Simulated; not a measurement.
## 1T-PtSe2 bilayer (AA) in a perpendicular field

What dipole does a perpendicular field induce in the 1T-PtSe2 bilayer (AA), and does the gap follow? A positive field points along +c.

Program: an electronic-structure code. Level of theory: plane-wave DFT, PBE-D3(BJ), built-in PAW. Results are calculated unless marked as measured.

## Step 1: The starting structure

The cell holds 6 atoms: 4 Se and 2 Pt. Cell: a = 3.750 Å, b = 3.750 Å, c = 46.235 Å, α = 90.0°, β = 90.0°, γ = 120.0°. Regions: layer 1: 1T-PtSe2, 3 atoms (2 Se and 1 Pt); layer 2: 1T-PtSe2, 3 atoms (2 Se and 1 Pt). Vacuum lies along c.

Coordinates:

```cif
data_structure
_symmetry_space_group_name_H-M 'P 1'
_symmetry_Int_Tables_number 1
_cell_length_a 3.7500
_cell_length_b 3.7500
_cell_length_c 46.2354
_cell_angle_alpha 90.000
_cell_angle_beta 90.000
_cell_angle_gamma 120.000
_cell_volume 563.08
loop_
_atom_site_label
_atom_site_type_symbol
_atom_site_fract_x
_atom_site_fract_y
_atom_site_fract_z
_atom_site_occupancy
Se1 Se 0.66667 0.33333 0.41743 1
Pt2 Pt 0.00000 0.00000 0.44195 1
Se3 Se 0.33333 0.66667 0.46648 1
Se4 Se 0.66667 0.33333 0.53352 1
Pt5 Pt 0.00000 0.00000 0.55805 1
Se6 Se 0.33333 0.66667 0.58257 1
```

## Step 2: Relaxing the slab

The starting cell is a guess, so the in-plane lattice and the atoms are relaxed first, with the slab cut off from its images along the normal.

File input.yaml:

```yaml
crystal:
  lattice:
    - [3.75, 0.0, 0.0]
    - [-1.875, 3.2475952642, 0.0]
    - [0.0, 0.0, 46.23543559]
  atoms:
    - { symbol: Se, position: [0.6666666667, 0.3333333333, 0.4174287482] }
    - { symbol: Pt, position: [0.0, 0.0, 0.4419523389] }
    - { symbol: Se, position: [0.3333333333, 0.6666666667, 0.4664759295] }
    - { symbol: Se, position: [0.6666666667, 0.3333333333, 0.5335240705] }
    - { symbol: Pt, position: [0.0, 0.0, 0.5580476611] }
    - { symbol: Se, position: [0.3333333333, 0.6666666667, 0.5825712518] }
  periodic: [true, true, false]
kpoints:
  mp_grid: { grid: [12, 12, 1] }
hamiltonian:
  xc: pbe
  dispersion: d3bj
scf:
  occupations: { method: fermi_dirac, width: 0.05 }
  convergence: { dr2_threshold: 1.0e-09 }
relax:
  f_tol: 0.004
  max_steps: 90
  cell: {}
output:
  write_potential: true
  write_density: true
  volumetric_format: npy
```

Run with:

```
$ dft run input.yaml --threads 4 --pin off --max-ram 8192MiB --backend cpu --events-out ev --progress --plain --runs-dir out
```

Numbers of over 12 decimals in the logs are rounded to 6 here.

Log:

```text
Warning: relax.cell: scf.convergence.dr2_threshold = 1e-9 eV is looser than the 1.92920717431e-10 eV advised for a relaxation that steers and ends on the stress (1e-10 eV for each atom of the cell: 6, times the square of relax.cell.stress_2d_tol = 0.05 N/m over 17.6 Å (the atoms' height at the walk's start and 5 Å past either face), 2.835e-2 GPa, over a crystal's default 0.05). What an SCF threshold leaves in a stress goes as its square root, and in the free energy as the threshold itself, and one threshold admits the most on a small cell: [figures from the program's tests cut] Set scf.convergence.dr2_threshold to 1.92920717431e-10 eV or tighter. [rest of the remark cut]
Engine: dft, x86_64-unknown-linux-gnu
Pseudopotentials: kind: paw
Pseudopotential: Se, paw, valence charge 16, recommended cutoff 420 eV (normal), Se.paw
Pseudopotential: Pt, paw, valence charge 18, recommended cutoff 420 eV (normal), Pt.paw
Functional definition: PBE
  parameter kappa = 0.804
  parameter beta = 0.066725
  exchange = pbe_x(kappa = kappa, mu = beta*pi^2/3)
  correlation = pbe_c(beta = beta)
Crystal: 6 atoms, lattice volume = 563.077 Å³
Basis set: ecut = 420 eV, 11087 PW (Γ), exchange–correlation on 54×54×640 points (8 copies of the dense FFT grid, shifted against one another)
Bands: 60, of which v1, the nominal top of the filled ones, is band 50 counted from 1 (49 counted from 0)
Symmetry: 12 space group operations
Space group: P-3m1 (ITA 164), of the structure as read, at distance tolerance 8.3e-5 Å
k-points: 19 of 144
Non-local potential: Se, projectors of the file, l = 0: 2, l = 1: 2, l = 2: 3, l = 3: 1
Non-local potential: Pt, projectors of the file, l = 0: 3, l = 1: 2, l = 2: 2, l = 3: 1
PAW form: soft (Blöchl's): semilocal exchange-correlation on the pseudo side does not see the compensation charge
PAW one-centre angular grid: Se, 590 points (default); XC on 64 Gauss nodes
PAW one-centre angular grid: Pt, 590 points (default); XC on 64 Gauss nodes
Initial density: superposition of atomic densities (neutral atoms: chi_scale 0, normalization atom), corrected by the library's trained network
Initial wavefunctions: pseudopotential atomic-orbital guess
Functional: x = pbe(κ = 0.804, μ = 0.219515), c = pbe(β = 0.066725)
SCF iter   1: F=—  HF=-46926.194299 eV  |F-HF|=—  |Δ(HF+E_count)|=         —  Δρ=1.65e-3  dr2=2.86e-2  ethr=1.77e-3  ⟨swp⟩=14.4  Hψ=6490  notcnv=0  defer=14
preconditioner: auto → Resta (q_TF=auto, 2.045 Å⁻¹)  ε∞=2.1  [insulator: Δε(μ)=0.683 eV  Ē_g=10.028 eV  σ=0.050 eV  W_gap=1.00  n_scr=84 (ndim 8)  ℏωp=10.4 eV  f_vac=0.760  D(μ)=0.01/eV (n_scr^D=0)  ε∞_Penn≈2.1  vacuum switching on, ρ_ref=7.3e-3 e/Å³]
SCF iter   2: F=—  HF=-46926.178201 eV  |F-HF|=—  |Δ(HF+E_count)|=   1.61e-2  Δρ=9.72e-4  dr2=2.32e-2  ethr=2.86e-5  ⟨swp⟩=4.0  Hψ=3014  notcnv=0  defer=71
SCF iter   3: F=—  HF=-46926.177035 eV  |F-HF|=—  |Δ(HF+E_count)|=   1.17e-3  Δρ=6.13e-4  dr2=1.07e-2  ethr=2.32e-5  ⟨swp⟩=3.0  Hψ=1715  notcnv=0  defer=71
SCF iter   4: F=—  HF=-46926.176288 eV  |F-HF|=—  |Δ(HF+E_count)|=   7.47e-4  Δρ=2.77e-4  dr2=1.46e-3  ethr=1.07e-5  ⟨swp⟩=2.1  Hψ=1409  notcnv=0  defer=71
SCF iter   5: F=—  HF=-46926.176290 eV  |F-HF|=—  |Δ(HF+E_count)|=   1.80e-6  Δρ=6.62e-5  dr2=6.57e-5  ethr=1.46e-6  ⟨swp⟩=2.8  Hψ=1636  notcnv=0  defer=71
SCF iter   6: F=—  HF=-46926.176306 eV  |F-HF|=—  |Δ(HF+E_count)|=   1.60e-5  Δρ=2.45e-5  dr2=3.01e-6  ethr=6.57e-8  ⟨swp⟩=3.2  Hψ=1918  notcnv=0  defer=71
SCF iter   7: F=—  HF=-46926.176428 eV  |F-HF|=—  |Δ(HF+E_count)|=   1.21e-4  Δρ=9.65e-6  dr2=5.83e-7  ethr=3.01e-9  ⟨swp⟩=3.9  Hψ=2837  notcnv=0  defer=72
SCF iter   8: F=—  HF=-46926.176428 eV  |F-HF|=—  |Δ(HF+E_count)|=   3.71e-7  Δρ=2.30e-6  dr2=3.13e-8  ethr=5.83e-10  ⟨swp⟩=3.0  Hψ=1798  notcnv=0  defer=72
SCF iter   9: F=—  HF=-46926.176428 eV  |F-HF|=—  |Δ(HF+E_count)|=   2.68e-8  Δρ=5.02e-7  dr2=2.03e-9  ethr=3.13e-11  ⟨swp⟩=3.5  Hψ=2403  notcnv=0  defer=72
SCF iter  10: F=-46926.176428 eV  HF=-46926.176428 eV  |F-HF|=8.59e-10  |Δ(HF+E_count)|=   4.92e-9  Δρ=1.42e-7  dr2=8.48e-11  ethr=1.00e-12  ⟨swp⟩=12.3  Hψ=8319  notcnv=0
SCF 1 converged in 10 iterations: F = -46926.176428 eV  dr2 = 8.48e-11
  greatest PAW one-centre occupation: 1.000 electrons in one spin orbital (limit 2), on the Pt atom at site 4 (counted from 0), in its partial waves of l = 0
relax step   1: F+E_penalty+E_count = -46926.17642798 eV  Δ(F+E_penalty+E_count) = +0.000e0 eV  max|allowed force component| = 2.160e0 eV/Å  Δτ_max = 0.0000 Å  P = +10.863 N/m  Ω = 563.077 Å³  fix = [c, alpha, beta]  reactions: c +0.000 N/m  (10 SCF iters, accepted)
Crystal: 6 atoms, lattice volume = 566.117 Å³
Basis set: ecut = 420 eV, 11111 PW (Γ), exchange–correlation on 54×54×640 points (8 copies of the dense FFT grid, shifted against one another)
Initial density: handed on by an earlier stage of this run
Initial wavefunctions: those handed on with the density
iter 1 solved again at ethr=1.22e-4 eV; its pass at ethr=3.10e-3 eV (dr2=1.22e-1 eV) is discarded
SCF iter   1: F=—  HF=-46926.886664 eV  |F-HF|=—  |Δ(HF+E_count)|=         —  Δρ=6.07e-3  dr2=1.23e-1  ethr=1.22e-4  ⟨swp⟩=4.1  Hψ=6272  notcnv=0
preconditioner: auto → LDOS  [insulator: Δε(μ)=0.378 eV  Ē_g=9.422 eV  σ=0.050 eV  W_gap=0.96  n_scr=84 (ndim 8)  ℏωp=10.4 eV  f_vac=0.753  D(μ)=0.10/eV (n_scr^D=2)  ε∞_Penn≈2.2  β→1.0]
SCF iter   2: F=—  HF=-46926.917781 eV  |F-HF|=—  |Δ(HF+E_count)|=   3.11e-2  Δρ=3.98e-3  dr2=2.61e-1  ethr=1.22e-4  ⟨swp⟩=5.1  Hψ=2821  notcnv=0  defer=1
preconditioner: auto → Resta (q_TF=auto, 2.044 Å⁻¹)  ε∞=2.2  [insulator: Δε(μ)=0.534 eV  Ē_g=9.337 eV  σ=0.050 eV  W_gap=0.99  n_scr=84 (ndim 8)  ℏωp=10.4 eV  f_vac=0.754  D(μ)=0.02/eV (n_scr^D=0)  ε∞_Penn≈2.2  vacuum switching on, ρ_ref=6.3e-3 e/Å³  β→0.5]
SCF iter   3: F=—  HF=-46926.871076 eV  |F-HF|=—  |Δ(HF+E_count)|=   4.67e-2  Δρ=1.72e-3  dr2=3.53e-2  ethr=1.22e-4  ⟨swp⟩=4.7  Hψ=2667  notcnv=0  defer=49
SCF iter   4: F=—  HF=-46926.869289 eV  |F-HF|=—  |Δ(HF+E_count)|=   1.79e-3  Δρ=8.05e-4  dr2=1.57e-2  ethr=3.53e-5  ⟨swp⟩=2.6  Hψ=1534  notcnv=0  defer=55
SCF iter   5: F=—  HF=-46926.868142 eV  |F-HF|=—  |Δ(HF+E_count)|=   1.15e-3  Δρ=3.08e-4  dr2=3.02e-4  ethr=1.57e-5  ⟨swp⟩=2.0  Hψ=1338  notcnv=0  defer=55
SCF iter   6: F=—  HF=-46926.868252 eV  |F-HF|=—  |Δ(HF+E_count)|=   1.09e-4  Δρ=1.17e-4  dr2=5.13e-5  ethr=3.02e-7  ⟨swp⟩=3.3  Hψ=1982  notcnv=0  defer=55
SCF iter   7: F=—  HF=-46926.868320 eV  |F-HF|=—  |Δ(HF+E_count)|=   6.85e-5  Δρ=4.01e-5  dr2=1.02e-5  ethr=5.13e-8  ⟨swp⟩=3.1  Hψ=1919  notcnv=0  defer=55
[...]
SCF iter   8: F=—  HF=-46926.923622 eV  |F-HF|=—  |Δ(HF+E_count)|=   3.14e-5  Δρ=8.92e-6  dr2=2.43e-7  ethr=9.33e-9  ⟨swp⟩=3.5  Hψ=1964  notcnv=0  defer=55
SCF iter   9: F=—  HF=-46926.923732 eV  |F-HF|=—  |Δ(HF+E_count)|=   1.10e-4  Δρ=2.38e-6  dr2=1.68e-8  ethr=2.43e-10  ⟨swp⟩=3.9  Hψ=2607  notcnv=0  defer=55
SCF iter  10: F=—  HF=-46926.923732 eV  |F-HF|=—  |Δ(HF+E_count)|=   3.19e-8  Δρ=5.32e-7  dr2=1.12e-9  ethr=1.68e-11  ⟨swp⟩=3.2  Hψ=1975  notcnv=0  defer=55
SCF iter  11: F=-46926.923732 eV  HF=-46926.923732 eV  |F-HF|=2.84e-10  |Δ(HF+E_count)|=   3.06e-9  Δρ=1.03e-7  dr2=7.40e-11  ethr=1.00e-12  ⟨swp⟩=11.3  Hψ=7979  notcnv=0
SCF 3 converged in 11 iterations: F = -46926.923732 eV  dr2 = 7.40e-11
relax step   3: F+E_penalty+E_count = -46926.92373175 eV  Δ(F+E_penalty+E_count) = -5.529e-2 eV  max|allowed force component| = 1.899e-1 eV/Å  Δτ_max = 0.1948 Å  P = +0.030 N/m  Ω = 556.236 Å³  energy of the carried Pulay correction = +3.368e-4 eV  fix = [c, alpha, beta]  reactions: c +0.000 N/m  (11 SCF iters, accepted)
[...]
relax step   4: F+E_penalty+E_count = -46926.92712343 eV  Δ(F+E_penalty+E_count) = -3.392e-3 eV  max|allowed force component| = 4.769e-2 eV/Å  Δτ_max = 0.0376 Å  P = -0.024 N/m  Ω = 558.305 Å³  energy of the carried Pulay correction = +2.345e-4 eV  fix = [c, alpha, beta]  reactions: c -0.000 N/m  (9 SCF iters, accepted)
[...]
relax step   5: F+E_penalty+E_count = -46926.92764267 eV  Δ(F+E_penalty+E_count) = -5.192e-4 eV  max|allowed force component| = 1.486e-2 eV/Å  Δτ_max = 0.0209 Å  P = +0.083 N/m  Ω = 558.496 Å³  energy of the carried Pulay correction = +2.251e-4 eV  fix = [c, alpha, beta]  reactions: c +0.000 N/m  (9 SCF iters, accepted)
[...]
relax step   6: F+E_penalty+E_count = -46926.92766410 eV  Δ(F+E_penalty+E_count) = -2.143e-5 eV  max|allowed force component| = 1.959e-3 eV/Å  Δτ_max = 0.0014 Å  P = +0.008 N/m  Ω = 558.594 Å³  energy of the carried Pulay correction = +2.202e-4 eV  fix = [c, alpha, beta]  reactions: c +0.000 N/m  (7 SCF iters, accepted)
Basis set: ecut = 420 eV, 10955 PW (Γ), exchange–correlation on 50×50×640 points (8 copies of the dense FFT grid, shifted against one another)
Initial wavefunctions: pseudopotential atomic-orbital guess (no wavefunctions were taken with the density)
iter 1 solved again at ethr=9.03e-7 eV; its pass at ethr=3.10e-3 eV (dr2=9.03e-4 eV) is discarded
SCF iter   1: F=—  HF=-46926.927376 eV  |F-HF|=—  |Δ(HF+E_count)|=         —  Δρ=6.91e-6  dr2=5.14e-8  ethr=9.03e-7  ⟨swp⟩=6.2  Hψ=10780  notcnv=0
eigensolver tolerance schedule: the retry pair's looser diagonalisation over-reported the residual by 17574.73 of it (diagonalisation noise at an unbounded share of the residual, at the tolerance the schedule requests for it); recorded, not acted on — ethr = c·dr2/N_el stays at c = 1.0e-1
preconditioner: auto → LDOS  [insulator: Δε(μ)=0.255 eV  Ē_g=9.587 eV  σ=0.050 eV  W_gap=0.85  n_scr=84 (ndim 8)  ℏωp=10.4 eV  f_vac=0.762  D(μ)=0.30/eV (n_scr^D=4)  ε∞_Penn≈2.2  β→1.0]
SCF iter   2: F=—  HF=-46926.927462 eV  |F-HF|=—  |Δ(HF+E_count)|=   8.60e-5  Δρ=4.51e-6  dr2=1.74e-7  ethr=5.14e-11  ⟨swp⟩=5.9  Hψ=4365  notcnv=0
SCF iter   3: F=—  HF=-46926.927462 eV  |F-HF|=—  |Δ(HF+E_count)|=   1.49e-8  Δρ=3.80e-6  dr2=1.59e-7  ethr=5.14e-11  ⟨swp⟩=3.0  Hψ=2460  notcnv=0
SCF iter   4: F=—  HF=-46926.927462 eV  |F-HF|=—  |Δ(HF+E_count)|=   1.59e-8  Δρ=1.42e-6  dr2=1.92e-8  ethr=5.14e-11  ⟨swp⟩=3.0  Hψ=1803  notcnv=0
SCF iter   5: F=—  HF=-46926.927462 eV  |F-HF|=—  |Δ(HF+E_count)|=  9.39e-10  Δρ=4.01e-7  dr2=4.00e-9  ethr=1.92e-11  ⟨swp⟩=2.1  Hψ=1524  notcnv=0
SCF iter   6: F=-46926.927462 eV  HF=-46926.927462 eV  |F-HF|=1.05e-9  |Δ(HF+E_count)|=  5.17e-10  Δρ=1.69e-7  dr2=5.73e-10  ethr=1.00e-12  ⟨swp⟩=15.5  Hψ=8959  notcnv=0
SCF 7 converged in 6 iterations: F = -46926.927462 eV  dr2 = 5.73e-10
relax step   7: F+E_penalty+E_count = -46926.92746172 eV  Δ(F+E_penalty+E_count) = +2.024e-4 eV  max|allowed force component| = 1.964e-3 eV/Å  Δτ_max = 0.0000 Å  P = +0.005 N/m  Ω = 558.594 Å³  fix = [c, alpha, beta]  reactions: c +0.000 N/m  stress off target by 5.11e-3 N/m on what of the cell is left free  SCF on the basis re-selected at this cell (its energy is not comparable with the rows above)  (6 SCF iters)
basis re-selected at this cell: Δ(F+E_penalty+E_count) = +2.024e-4 eV, ΔP = -0.003 N/m vs the last step (what re-selecting the basis moved, of the pressure what is left beyond the Pulay correction that the steps carried, after the strain that the cell walked since its last selection, with what the two solves' SCF thresholds leave and, on support functions, any second-order correction that the steps lacked; it is no measure of the basis error at this ecutwfc). The dense FFT grid was sized anew with the basis: this SCF ran on 25×25×320 points, the steps before it on 27×27×320, so part of this shift can come from that change (see relax.cell in the input reference). [rest of the remark cut]
SCF converged after 6 iterations
Free energy (F): -46926.927462 eV
Harris-Foulkes:  -46926.927462 eV  (|F-HF|=1.05e-9)
Internal energy: -46926.924120 eV  (E = F + TS)
E sigma→0 (E₀):  -46926.925791 eV
Entropy (-TS):   -0.003342 eV (-0.557 meV/atom)
Fermi energy:    -4.691109 eV
--- Per-component energies (eV) ---
  E_band       = -3704.244090
  E_kinetic    = 1747.784428
  E_local      = -643866.488625  (includes V_loc(G=0)·N_el)
  E_nonlocal   = -1981.166056
  E_hartree    = 320550.369978
  E_xc         = -940.439507
  E_vxc        = -998.522696  (∫ρ·V_xc dr)
  E_paw        = -26555.764079  (= ΣΔE_a)
  E_vpaw       = 293.400644  (= ΣTr[D̂ρ^β])
  E_aug_tail   = -0.001979  (compensation charges beyond the density's cutoff)
  E_ewald      = 304121.090672
  E_disp       = -2.308953  (pairwise vdW)
  E_smearing   = -0.003342  (= −TS)
  E_closure    = 0.000000  (closes the sum)
  Σ components = -46926.927462   (vs F -46926.927462, Δ=0.00e0)
--- Forces (eV/Å), atoms counted from 1 ---
  atom   1  Se     0.00000000     0.00000000    -0.00123974
  atom   2  Pt     0.00000000     0.00000000     0.00196393
  atom   3  Se     0.00000000     0.00000000    -0.00101150
  atom   4  Se     0.00000000    -0.00000000     0.00101150
  atom   5  Pt     0.00000000    -0.00000000    -0.00196393
  atom   6  Se    -0.00000000    -0.00000000     0.00123974
  max |Σ_I F_I| component: 3.47e-18 eV/Å
--- 2D stress c σ (N/m, compression-positive) ---
        0.005110       0.000000       0.000000
        0.000000       0.005110       0.000000
        0.000000       0.000000       0.000000
  P = ½ c Tr σ = 0.0051 N/m
--- Band table (eV; the first three rows and the last of 19) ---
  k-point 0: bands = [... 46 lower, -6.0330, -5.7148, -5.7148, -5.0683, -3.1250, -3.1250, -2.5951, -2.5951, ... 6 higher]
  k-point 1: bands = [... 46 lower, -6.0312, -5.8152, -5.7045, -4.8170, -3.5325, -3.2538, -3.0780, -2.6759, ... 6 higher]
  k-point 2: bands = [... 46 lower, -6.1120, -5.8882, -5.7536, -5.1607, -3.9759, -3.6321, -3.4796, -2.8325, ... 6 higher]
  k-point 18: bands = [... 46 lower, -6.9930, -6.9930, -6.5495, -6.5495, -4.3654, -4.3654, -3.2116, -3.2116, ... 6 higher]
  the weakly bound empty levels are not read free of the cell's end (no_gap_told)
--- Relaxed structure (6 steps of the walk, 6 accepted, 1 SCFs on fresh bases) ---
  F+E_penalty+E_count = -46926.92746172 eV   max|allowed force component| = 1.964e-3 eV/Å   (the final SCF, on the basis selected at the relaxed cell)
  cell:  # Å, volume = 558.5941 Å³
    - [3.735041, 0, 0]
    - [-1.867521, 3.234641, 0]
    - [0, 0, 46.23543559]
  atoms:
    - { symbol: Se, position: [0.666667, 0.333333, 0.418014] }
    - { symbol: Pt, position: [2.1153247641224183e-18, 0, 0.446588] }
    - { symbol: Se, position: [0.333333, 0.666667, 0.474456] }
    - { symbol: Se, position: [0.666667, 0.333333, 0.525544] }
    - { symbol: Pt, position: [-2.1153247641223906e-18, 0, 0.553412] }
    - { symbol: Se, position: [0.333333, 0.666667, 0.581986] }
```

The job ended after 1.8 min (4 threads of Intel Xeon at 2.70GHz, shared host; peak memory 1.4 GiB).

The steps of the relaxation:

| step | energy less that of the first step (eV) | largest force component (eV/Å) | volume (Å³) |
| --- | --- | --- | --- |
| 1 | 0.0000 | 2.1601 | 563.08 |
| 2 | -0.6920 | 0.2299 | 566.12 |
| 3 | -0.7473 | 0.1899 | 556.24 |
| 4 | -0.7507 | 0.0477 | 558.30 |
| 5 | -0.7512 | 0.0149 | 558.50 |
| 6 | -0.7512 | 0.0020 | 558.59 |
| 7* | -0.7510 | 0.0020 | 558.59 |

Relaxation steps marked * repeat the geometry before them on a plane-wave basis chosen anew for their cell, so energy and pressure can jump there.

The run keeps the 12 symmetry operations that it works with, so distortions that break them were not tested.

| cell as run | before | after | change |
| --- | --- | --- | --- |
| a (Å) | 3.750 | 3.735 | -0.4 % |
| b (Å) | 3.750 | 3.735 | -0.4 % |

The atoms that moved most (Å, along periodic axes as changes of fractional coordinates times the final cell, across vacuum about the mean position):

| atom | dx | dy | dz | length |
| --- | --- | --- | --- | --- |
| Se3 | 0.000 | 0.000 | 0.369 | 0.369 |
| Se4 | 0.000 | 0.000 | -0.369 | 0.369 |
| Pt5 | 0.000 | 0.000 | -0.214 | 0.214 |
| Pt2 | 0.000 | 0.000 | 0.214 | 0.214 |
| Se1 | 0.000 | 0.000 | 0.027 | 0.027 |
| Se6 | 0.000 | 0.000 | -0.027 | 0.027 |

The relaxed structure:

```xyz
6
Lattice="3.7350 0.0000 0.0000 -1.8675 3.2346 0.0000 0.0000 0.0000 46.2354" Properties=species:S:1:pos:R:3
Se    1.8675    1.0782   19.3271
Pt    0.0000    0.0000   20.6482
Se    0.0000    2.1564   21.9367
Se    1.8675    1.0782   24.2987
Pt    0.0000    0.0000   25.5872
Se    0.0000    2.1564   26.9084
```

This step gave:

| Quantity | Value |
| --- | --- |
| energy at zero smearing | -46926.9258 eV |

The lattice constant a goes from 3.750 to 3.735 Å.

(Part 1 of 2 ends here.)

[Logs are printed without paths, hosts, clocks, repeated set-up lines and the standing remarks that a program may print on its own settings, such as how far it seeks lower states.]

[Hosts, paths, dates, database ids (printed as entryN), source tags and the programs' standing remarks are cut or masked in the printed files.]

[Maps of the electrostatic potential energy from the program leave out the sawtooth potential of an applied field or a dipole correction, so their vacuum need not be flat; planar profiles and work functions include it.]
